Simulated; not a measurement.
# Slab bands of Au(111)-(√3×√3)R30°-Bi surface alloy

Aim: the slab bands of Au(111)-(√3×√3)R30°-Bi surface alloy, with their weight on the outer layers.

Program: an electronic-structure code. Level of theory: plane-wave DFT, PBE, built-in PAW, in the first sound run; inputs show where later runs differ. Results are calculated unless marked as measured.

### 1. The structure

The cell holds 15 atoms: 14 Au and 1 Bi. Its edges and angles: a = 4.997 Å, b = 4.997 Å, c = 28.022 Å, α = 90.0°, β = 90.0°, γ = 60.0°. Vacuum lies along c.

### 2. Relaxation

The structure is relaxed first, because levels and dipoles at a surface follow the positions of the outer atoms.

File input.yaml:

```yaml
crystal:
  lattice:
    - [4.9969590753, 0.0, 0.0]
    - [2.4984795376, 4.3274935009, 0.0]
    - [0.0, 0.0, 28.0223563932]
  atoms:
    - { symbol: Au, position: [0.0, 0.33333333, 0.3211721339] }
    - { symbol: Au, position: [0.33333333, 0.66666667, 0.3211721339] }
    - { symbol: Au, position: [0.66666667, 0.0, 0.3211721339] }
    - { symbol: Au, position: [0.0, 0.0, 0.4052331981] }
    - { symbol: Au, position: [0.33333333, 0.33333333, 0.4052331981] }
    - { symbol: Au, position: [0.66666667, 0.66666667, 0.4052331981] }
    - { symbol: Au, position: [0.0, 0.66666667, 0.4892942622] }
    - { symbol: Au, position: [0.33333333, 0.0, 0.4892942622] }
    - { symbol: Au, position: [0.66666667, 0.33333333, 0.4892942622] }
    - { symbol: Au, position: [0.0, 0.33333333, 0.5733553263] }
    - { symbol: Au, position: [0.33333333, 0.66666667, 0.5733553263] }
    - { symbol: Au, position: [0.66666667, 0.0, 0.5733553263] }
    - { symbol: Au, position: [0.0, 0.0, 0.6574163905] }
    - { symbol: Au, position: [0.33333333, 0.33333333, 0.6574163905] }
    - { symbol: Bi, position: [0.66666667, 0.66666667, 0.6788278661] }
kpoints:
  mp_grid: { grid: [12, 12, 1] }
hamiltonian:
  xc: pbe
scf:
  occupations: { method: fermi_dirac, width: 0.1 }
  convergence: { dr2_threshold: 1.0e-08 }
efield:
  axis: 3
  dipole_correction: true
  ramp_position: 0.97
  ramp_width: 0.06
relax:
  f_tol: 0.01
  max_steps: 60
  constraints: [{ sites: [0, 1, 2, 3, 4, 5] }]
output:
  write_potential: true
  write_density: true
  volumetric_format: npy
```

Launch:

```bash
$ dft run input.yaml --threads 4 --pin off --max-ram 12288MiB --backend cpu --events-out ev --progress --plain --runs-dir out
```

Numbers of over 12 decimals in the logs are rounded to 6 here.

Log:

```text
Engine: dft, aarch64-unknown-linux-gnu
Pseudopotentials: kind: paw
Pseudopotential: Au, paw, valence charge 19, recommended cutoff 420 eV (normal), Au.paw
Pseudopotential: Bi, paw, valence charge 15, recommended cutoff 420 eV (normal), Bi.paw
Functional definition: PBE
  parameter kappa = 0.804
  parameter beta = 0.066725
  exchange = pbe_x(kappa = kappa, mu = beta*pi^2/3)
  correlation = pbe_c(beta = beta)
Crystal: 15 atoms, lattice volume = 605.964 Å³
Basis set: ecut = 420 eV, 11883 PW (Γ), exchange–correlation on 72×72×384 points (8 copies of the dense FFT grid, shifted against one another)
Bands: 169, of which v1, the nominal top of the filled ones, is band 141 counted from 1 (140 counted from 0)
Symmetry: 6 space group operations
Space group: P31m (ITA 157), of the structure as read, at distance tolerance 8.5e-5 Å
k-points: 19 of 144 (time reversal used)
Non-local potential: Au, projectors of the file, l = 0: 3, l = 1: 2, l = 2: 2, l = 3: 1
Non-local potential: Bi, projectors of the file, l = 0: 2, l = 1: 2, l = 2: 2, l = 3: 2
PAW form: soft (Blöchl's): semilocal exchange-correlation on the pseudo side does not see the compensation charge
PAW one-centre angular grid: Au, 590 points (default); XC on 64 Gauss nodes
PAW one-centre angular grid: Bi, 590 points (default); XC on 64 Gauss nodes
Initial density: superposition of atomic densities (neutral atoms: chi_scale 0, normalization atom), corrected by the library's trained network
Initial wavefunctions: pseudopotential atomic-orbital guess
Functional: x = pbe(κ = 0.804, μ = 0.219515), c = pbe(β = 0.066725)
SCF iter   1: F=—  HF=-196485.468927 eV  |F-HF|=—  |Δ(HF+E_count)|=         —  Δρ=3.09e-3  dr2=1.42e0  ethr=1.77e-3  p=0.075 e·Å  D=2.25e-2 V/Å  ΔV_dip=-0.63 eV  dr2_dipole=2.06e-1  V_vac-E_F(+/−)=3.98/4.61 eV  ⟨swp⟩=7.1  Hψ=13026  notcnv=0  defer=192
efield: sawtooth ramp at fractional position 0.9700 (set: `efield.ramp_position`, or a place that a band, a saddle search or an elastic batch's reference lends), width 0.0600; the density the first Hamiltonian is built on has a dipole p = 0.075 e·Å; the dipole correction subtracts the counter field D = 2.25e-2 V/Å, which shifts the + side's vacuum level by -0.63 eV against the − side's; the planar-averaged density in the ramp window peaks in size at 1.6e-5 e/Å³
preconditioner: auto → LDOS  [metal: Δε(μ)=0.029 eV  Ē_g=10.065 eV  σ=0.100 eV  W_gap=0.07  n_scr=122 (ndim 8)  ℏωp=19.6 eV  f_vac=0.530  D(μ)=5.59/eV (n_scr^D=10)  β→1.0]
SCF iter   2: F=—  HF=-196485.427939 eV  |F-HF|=—  |Δ(HF+E_count)|=   4.10e-2  Δρ=1.55e-3  dr2=3.36e-2  ethr=5.06e-4  p=0.124 e·Å  D=3.71e-2 V/Å  ΔV_dip=-1.04 eV  dr2_dipole=1.15e-3  V_vac-E_F(+/−)=4.08/5.12 eV  ⟨swp⟩=2.1  Hψ=3789  notcnv=0  defer=289
SCF iter   3: F=—  HF=-196485.432358 eV  |F-HF|=—  |Δ(HF+E_count)|=   4.42e-3  Δρ=9.57e-4  dr2=1.70e-2  ethr=1.20e-5  p=0.122 e·Å  D=3.64e-2 V/Å  ΔV_dip=-1.02 eV  dr2_dipole=1.20e-4  V_vac-E_F(+/−)=4.06/5.08 eV  ⟨swp⟩=3.2  Hψ=6581  notcnv=0  defer=289
SCF iter   4: F=—  HF=-196485.429418 eV  |F-HF|=—  |Δ(HF+E_count)|=   2.94e-3  Δρ=3.48e-4  dr2=1.66e-3  ethr=6.04e-6  p=0.125 e·Å  D=3.73e-2 V/Å  ΔV_dip=-1.05 eV  dr2_dipole=3.17e-6  V_vac-E_F(+/−)=4.08/5.13 eV  ⟨swp⟩=2.0  Hψ=4640  notcnv=0  defer=289
SCF iter   5: F=—  HF=-196485.429047 eV  |F-HF|=—  |Δ(HF+E_count)|=   3.71e-4  Δρ=5.74e-5  dr2=3.01e-5  ethr=5.91e-7  p=0.125 e·Å  D=3.74e-2 V/Å  ΔV_dip=-1.05 eV  dr2_dipole=2.13e-6  V_vac-E_F(+/−)=4.08/5.13 eV  ⟨swp⟩=2.5  Hψ=5031  notcnv=0  defer=289
SCF iter   6: F=—  HF=-196485.428982 eV  |F-HF|=—  |Δ(HF+E_count)|=   6.51e-5  Δρ=1.99e-5  dr2=6.92e-6  ethr=1.07e-8  p=0.125 e·Å  D=3.75e-2 V/Å  ΔV_dip=-1.05 eV  dr2_dipole=2.12e-7  V_vac-E_F(+/−)=4.08/5.13 eV  ⟨swp⟩=2.6  Hψ=5528  notcnv=0  defer=289
SCF iter   7: F=—  HF=-196485.429171 eV  |F-HF|=—  |Δ(HF+E_count)|=   1.89e-4  Δρ=7.46e-6  dr2=5.98e-7  ethr=2.46e-9  p=0.126 e·Å  D=3.75e-2 V/Å  ΔV_dip=-1.05 eV  dr2_dipole=1.42e-9  V_vac-E_F(+/−)=4.09/5.14 eV  ⟨swp⟩=2.2  Hψ=4806  notcnv=0  defer=281
SCF iter   8: F=—  HF=-196485.429171 eV  |F-HF|=—  |Δ(HF+E_count)|=   1.02e-7  Δρ=2.64e-6  dr2=9.62e-8  ethr=2.13e-10  p=0.126 e·Å  D=3.75e-2 V/Å  ΔV_dip=-1.05 eV  dr2_dipole=6.60e-9  V_vac-E_F(+/−)=4.09/5.14 eV  ⟨swp⟩=2.5  Hψ=4673  notcnv=0  defer=281
SCF iter   9: F=—  HF=-196485.429171 eV  |F-HF|=—  |Δ(HF+E_count)|=   3.52e-8  Δρ=1.07e-6  dr2=1.28e-8  ethr=3.42e-11  p=0.126 e·Å  D=3.75e-2 V/Å  ΔV_dip=-1.05 eV  dr2_dipole=7.33e-10  V_vac-E_F(+/−)=4.09/5.14 eV  ⟨swp⟩=2.9  Hψ=5385  notcnv=0  defer=281
SCF iter  10: F=-196485.429171 eV  HF=-196485.429171 eV  |F-HF|=1.58e-8  |Δ(HF+E_count)|=   3.54e-8  Δρ=3.48e-7  dr2=7.83e-10  ethr=3.56e-12  p=0.126 e·Å  D=3.75e-2 V/Å  ΔV_dip=-1.05 eV  dr2_dipole=1.05e-10  V_vac-E_F(+/−)=4.09/5.14 eV  ⟨swp⟩=9.9  Hψ=22201  notcnv=0
SCF 1 converged in 10 iterations: F = -196485.429171 eV  dr2 = 7.83e-10
  greatest PAW one-centre occupation: 1.000 electrons in one spin orbital (limit 2), on the Au atom at site 8 (counted from 0), in its partial waves of l = 0
relax step   1: F+E_penalty+E_count = -196485.42917139 eV  Δ(F+E_penalty+E_count) = +0.000e0 eV  max|allowed force component| = 5.424e-1 eV/Å  Δτ_max = 0.0000 Å  (10 SCF iters, accepted)
Initial density: handed on by an earlier stage of this run
Initial wavefunctions: those handed on with the density
iter 1 solved again at ethr=2.67e-5 eV; its pass at ethr=3.10e-3 eV (dr2=7.50e-2 eV) is discarded
SCF iter   1: F=—  HF=-196485.577014 eV  |F-HF|=—  |Δ(HF+E_count)|=         —  Δρ=3.34e-3  dr2=9.30e-2  ethr=2.67e-5  p=0.126 e·Å  D=3.75e-2 V/Å  ΔV_dip=-1.05 eV  dr2_dipole=2.42e-2  V_vac-E_F(+/−)=4.12/5.17 eV  ⟨swp⟩=2.0  Hψ=13095  notcnv=0  defer=296
efield: sawtooth ramp at fractional position 0.9700 (set: `efield.ramp_position`, or a place that a band, a saddle search or an elastic batch's reference lends), width 0.0600; the density the first Hamiltonian is built on has a dipole p = 0.126 e·Å; the dipole correction subtracts the counter field D = 3.75e-2 V/Å, which shifts the + side's vacuum level by -1.05 eV against the − side's; the planar-averaged density in the ramp window peaks in size at 1.6e-5 e/Å³
preconditioner: auto → LDOS  [metal: Δε(μ)=0.036 eV  Ē_g=10.116 eV  σ=0.100 eV  W_gap=0.09  n_scr=122 (ndim 8)  ℏωp=19.6 eV  f_vac=0.525  D(μ)=5.26/eV (n_scr^D=10)  β→1.0]
[...]
relax step   4: F+E_penalty+E_count = -196485.67727696 eV  Δ(F+E_penalty+E_count) = -2.889e-2 eV  max|allowed force component| = 4.889e-2 eV/Å  Δτ_max = 0.1673 Å  (9 SCF iters, accepted)
[...]
relax step   5: F+E_penalty+E_count = -196485.67812720 eV  Δ(F+E_penalty+E_count) = -8.502e-4 eV  max|allowed force component| = 1.117e-2 eV/Å  Δτ_max = 0.0288 Å  (8 SCF iters, accepted)
SCF iter   1: F=—  HF=-196485.678074 eV  |F-HF|=—  |Δ(HF+E_count)|=         —  Δρ=1.15e-4  dr2=7.57e-5  ethr=2.45e-7  p=0.128 e·Å  D=3.83e-2 V/Å  ΔV_dip=-1.07 eV  dr2_dipole=1.37e-6  V_vac-E_F(+/−)=4.08/5.15 eV  ⟨swp⟩=3.0  Hψ=7051  notcnv=0  defer=302
efield: sawtooth ramp at fractional position 0.9700 (set: `efield.ramp_position`, or a place that a band, a saddle search or an elastic batch's reference lends), width 0.0600; the density the first Hamiltonian is built on has a dipole p = 0.128 e·Å; the dipole correction subtracts the counter field D = 3.83e-2 V/Å, which shifts the + side's vacuum level by -1.07 eV against the − side's; the planar-averaged density in the ramp window peaks in size at 1.4e-5 e/Å³
preconditioner: auto → LDOS  [metal: Δε(μ)=0.022 eV  Ē_g=9.965 eV  σ=0.100 eV  W_gap=0.06  n_scr=122 (ndim 8)  ℏωp=19.6 eV  f_vac=0.515  D(μ)=5.32/eV (n_scr^D=10)  β→1.0]
SCF iter   2: F=—  HF=-196485.678028 eV  |F-HF|=—  |Δ(HF+E_count)|=   4.57e-5  Δρ=7.82e-5  dr2=1.03e-4  ethr=2.69e-8  p=0.128 e·Å  D=3.84e-2 V/Å  ΔV_dip=-1.07 eV  dr2_dipole=1.46e-5  V_vac-E_F(+/−)=4.08/5.15 eV  ⟨swp⟩=2.6  Hψ=6392  notcnv=0  defer=302
SCF iter   3: F=—  HF=-196485.678002 eV  |F-HF|=—  |Δ(HF+E_count)|=   2.61e-5  Δρ=1.34e-5  dr2=2.76e-6  ethr=2.69e-8  p=0.129 e·Å  D=3.84e-2 V/Å  ΔV_dip=-1.08 eV  dr2_dipole=6.97e-8  V_vac-E_F(+/−)=4.08/5.15 eV  ⟨swp⟩=2.0  Hψ=5266  notcnv=0  defer=302
SCF iter   4: F=—  HF=-196485.678172 eV  |F-HF|=—  |Δ(HF+E_count)|=   1.70e-4  Δρ=9.44e-6  dr2=1.45e-6  ethr=9.82e-10  p=0.129 e·Å  D=3.84e-2 V/Å  ΔV_dip=-1.08 eV  dr2_dipole=5.07e-9  V_vac-E_F(+/−)=4.08/5.15 eV  ⟨swp⟩=3.0  Hψ=6390  notcnv=0  defer=302
SCF iter   5: F=—  HF=-196485.678172 eV  |F-HF|=—  |Δ(HF+E_count)|=   2.32e-7  Δρ=3.94e-6  dr2=2.12e-7  ethr=5.17e-10  p=0.129 e·Å  D=3.84e-2 V/Å  ΔV_dip=-1.08 eV  dr2_dipole=4.20e-10  V_vac-E_F(+/−)=4.08/5.15 eV  ⟨swp⟩=2.1  Hψ=4357  notcnv=0  defer=302
SCF iter   6: F=—  HF=-196485.678172 eV  |F-HF|=—  |Δ(HF+E_count)|=   2.34e-8  Δρ=9.54e-7  dr2=1.61e-8  ethr=7.56e-11  p=0.129 e·Å  D=3.84e-2 V/Å  ΔV_dip=-1.08 eV  dr2_dipole=5.13e-11  V_vac-E_F(+/−)=4.08/5.15 eV  ⟨swp⟩=2.1  Hψ=4450  notcnv=0  defer=302
SCF iter   7: F=-196485.678172 eV  HF=-196485.678172 eV  |F-HF|=2.91e-11  |Δ(HF+E_count)|=  5.82e-10  Δρ=2.22e-7  dr2=6.32e-10  ethr=3.56e-12  p=0.129 e·Å  D=3.84e-2 V/Å  ΔV_dip=-1.08 eV  dr2_dipole=2.15e-14  V_vac-E_F(+/−)=4.08/5.15 eV  ⟨swp⟩=10.0  Hψ=21929  notcnv=0
SCF 6 converged in 7 iterations: F = -196485.678172 eV  dr2 = 6.32e-10
relax step   6: F+E_penalty+E_count = -196485.67817182 eV  Δ(F+E_penalty+E_count) = -4.462e-5 eV  max|allowed force component| = 1.147e-3 eV/Å  Δτ_max = 0.0048 Å  (7 SCF iters, accepted)
NSCF: frozen V_eff on 19 k-points
the band table was solved once a step of the walk had ended and its energy, with any forces and stress, was formed, with the checks that follow a solve (15189 applications of the Hamiltonian). They found nothing against the state; the energy, forces and stress were not computed again (output.eigenvalues in the input reference)
WARN: The output density's exchange-correlation potential varies sharply where the density is thin. Do not read a vacuum level from v_tot or v_xc, or from such a field of the output density. On a cell that repeats whose density bears no net charge and no dipole along the vacuum's axis use v_es (v_loc + v_h of the components); under efield.dipole_correction with no amplitude use v_es + v_field, which holds any externa [...]
SCF converged after 7 iterations
Free energy (F): -196485.678172 eV
Harris-Foulkes:  -196485.678172 eV  (|F-HF|=2.91e-11)
Internal energy: -196485.509940 eV  (E = F + TS)
E sigma→0 (E₀):  -196485.594056 eV
Entropy (-TS):   -0.168231 eV (-11.215 meV/atom)
Fermi energy:    6.109793 eV
Dipole field:    D = 0.038412 V/Å  (p = 0.128632 e·Å, saw-weighted, corrected)
Work function:   Φ+ = 4.0785 eV   Φ− = 5.1549 eV
Levels:          The Fermi level and band energies are counted from a zero that moves with the ramp; work functions are not
--- Per-component energies (eV) ---
  E_band       = -6865.693190
  E_kinetic    = 8763.110948
  E_local      = -521887.861377  (includes V_loc(G=0)·N_el)
  E_nonlocal   = 1600.296006
  E_hartree    = 256998.594169
  E_xc         = -3338.080396
  E_vxc        = -3989.904235  (∫ρ·V_xc dr)
  E_paw        = -146558.541920  (= ΣΔE_a)
  E_vpaw       = -5350.773355  (= ΣTr[D̂ρ^β])
  E_aug_tail   = 0.019769  (compensation charges beyond the density's cutoff)
  E_efield     = 0.002470  (sawtooth field / dipole correction)
  E_vefield    = 2.233289  (∫n·V_field dr)
  E_ewald      = 207936.950390
  E_smearing   = -0.168231  (= −TS)
  E_closure    = 0.000000  (closes the sum)
  Σ components = -196485.678172   (vs F -196485.678172, Δ=0.00e0)
--- Forces (eV/Å), atoms counted from 1 ---
  atom   1  Au     0.01283084    -0.02222368    -0.48632712
  atom   2  Au    -0.02566169    -0.00000000    -0.48632712
  atom   3  Au     0.01283084     0.02222368    -0.48632712
  atom   4  Au     0.00000000    -0.00000000     0.49790944
  atom   5  Au    -0.00000000    -0.00000000     0.49790944
  atom   6  Au    -0.00000000    -0.00000000     0.46343217
  atom   7  Au    -0.00034556    -0.00000000     0.00010000
  atom   8  Au     0.00017278    -0.00029926     0.00010000
  atom   9  Au     0.00017278     0.00029926     0.00010000
  atom  10  Au     0.00023421    -0.00040567    -0.00000461
  atom  11  Au    -0.00046843    -0.00000000    -0.00000461
  atom  12  Au     0.00023421     0.00040567    -0.00000461
  atom  13  Au     0.00000000     0.00000000     0.00029426
  atom  14  Au    -0.00000000    -0.00000000     0.00029426
  atom  15  Bi     0.00000000    -0.00000000    -0.00114711
  max |Σ_I F_I| component: 2.74e-6 eV/Å
--- Band table (eV; the first three rows and the last of 19) ---
  k-point 0: bands = [... 137 lower, 5.8692, 7.3839, 7.6343, 7.6343, 8.6766, 8.6766, 8.8891, 9.0637, ... 24 higher]
  k-point 1: bands = [... 137 lower, 5.9443, 7.1805, 7.3042, 7.5371, 8.0859, 8.4145, 8.6198, 8.7369, ... 24 higher]
  k-point 2: bands = [... 137 lower, 6.1848, 6.7124, 6.7934, 7.0812, 7.4477, 7.9646, 8.2121, 8.3302, ... 24 higher]
  k-point 18: bands = [... 137 lower, 4.1675, 4.1841, 4.1841, 4.9895, 5.5938, 5.5938, 6.1517, 7.4125, ... 24 higher]
--- Relaxed structure (6 steps of the walk, 6 accepted, 0 SCFs on fresh bases) ---
  F+E_penalty+E_count = -196485.67817182 eV   max|allowed force component| = 1.147e-3 eV/Å
  atoms:
    - { symbol: Au, position: [1.6666666935449825e-9, 0.333333, 0.3211721339] }
    - { symbol: Au, position: [0.333333, 0.666667, 0.3211721339] }
    - { symbol: Au, position: [0.666667, 1.666666673807684e-9, 0.3211721339] }
    - { symbol: Au, position: [0.0, 0.0, 0.405233] }
    - { symbol: Au, position: [0.333333, 0.333333, 0.405233] }
    - { symbol: Au, position: [0.666667, 0.666667, 0.405233] }
    - { symbol: Au, position: [-0.000169529, 0.666667, 0.492569] }
    - { symbol: Au, position: [0.333503, -0.000169529, 0.492569] }
    - { symbol: Au, position: [0.666667, 0.333503, 0.492569] }
    - { symbol: Au, position: [-0.00425276, 0.337586, 0.580374] }
    - { symbol: Au, position: [0.337586, 0.666667, 0.580374] }
    - { symbol: Au, position: [0.666667, -0.00425276, 0.580374] }
    - { symbol: Au, position: [1.2485278966230736e-18, -2.4970557932211582e-18, 0.667836] }
    - { symbol: Au, position: [0.333333, 0.333333, 0.667836] }
    - { symbol: Bi, position: [0.666667, 0.666667, 0.699278] }
```

The job ended after 6.6 min (4 threads of Arm Neoverse V1, shared host; peak memory 2.8 GiB).

Relaxation path:

```tsv
step	energy less that of the first step (eV)	largest force component (eV/Å)
1	0.0000	0.5424
2	-0.1368	0.3810
3	-0.2192	0.1399
4	-0.2481	0.0489
5	-0.2490	0.0112
6	-0.2490	0.0011
```

Forces are held to the 6 operations that the run works with; a distortion that breaks them can't arise in this run.

The atoms that moved most (Å):

```tsv
atom	dx	dy	dz	length
Bi15	0.000	0.000	0.573	0.573
Au14	0.000	0.000	0.292	0.292
Au13	0.000	0.000	0.292	0.292
Au12	-0.011	-0.018	0.197	0.198
Au11	0.021	0.000	0.197	0.198
Au10	-0.011	0.018	0.197	0.198
Au7	-0.001	0.000	0.092	0.092
Au8	0.000	-0.001	0.092	0.092
```

The relaxed structure:

```cif
data_structure
_symmetry_space_group_name_H-M 'P 1'
_symmetry_Int_Tables_number 1
_cell_length_a 4.9970
_cell_length_b 4.9970
_cell_length_c 28.0224
_cell_angle_alpha 90.000
_cell_angle_beta 90.000
_cell_angle_gamma 60.000
_cell_volume 605.96
loop_
_atom_site_label
_atom_site_type_symbol
_atom_site_fract_x
_atom_site_fract_y
_atom_site_fract_z
_atom_site_occupancy
Au1 Au 0.00000 0.33333 0.32117 1
Au2 Au 0.33333 0.66667 0.32117 1
Au3 Au 0.66667 0.00000 0.32117 1
Au4 Au 0.00000 0.00000 0.40523 1
Au5 Au 0.33333 0.33333 0.40523 1
Au6 Au 0.66667 0.66667 0.40523 1
Au7 Au 0.99983 0.66667 0.49257 1
Au8 Au 0.33350 0.99983 0.49257 1
Au9 Au 0.66667 0.33350 0.49257 1
Au10 Au 0.99575 0.33759 0.58037 1
Au11 Au 0.33759 0.66667 0.58037 1
Au12 Au 0.66667 0.99575 0.58037 1
Au13 Au 0.00000 0.00000 0.66784 1
Au14 Au 0.33333 0.33333 0.66784 1
Bi15 Bi 0.66667 0.66667 0.69928 1
```

This step gave:

```yaml
energy_at_zero_smearing: -196485.5941 eV
work_function_upper_face: 4.079 eV
work_function_lower_face: 5.155 eV
dipole_along_the_normal: 0.1286 e·Å
step_between_the_vacuum_levels: -1.076 eV
```

The relaxation took 6 steps and lowered the energy by 0.25 eV; the largest force on the free atoms ends at 0.0011 eV/Å.

The work function of the upper face is 4.08 eV.

(Part 1 of 3 ends here.)

[Logs are printed without paths, hosts, clocks, repeated set-up lines and the standing remarks that a program may print on its own settings, such as how far it seeks lower states.]

[Hosts, paths, dates, database ids (printed as entryN), source tags and the programs' standing remarks are cut or masked in the printed files.]

[Maps of the electrostatic potential energy from the program leave out the sawtooth potential of an applied field or a dipole correction, so their vacuum need not be flat; planar profiles and work functions include it.]
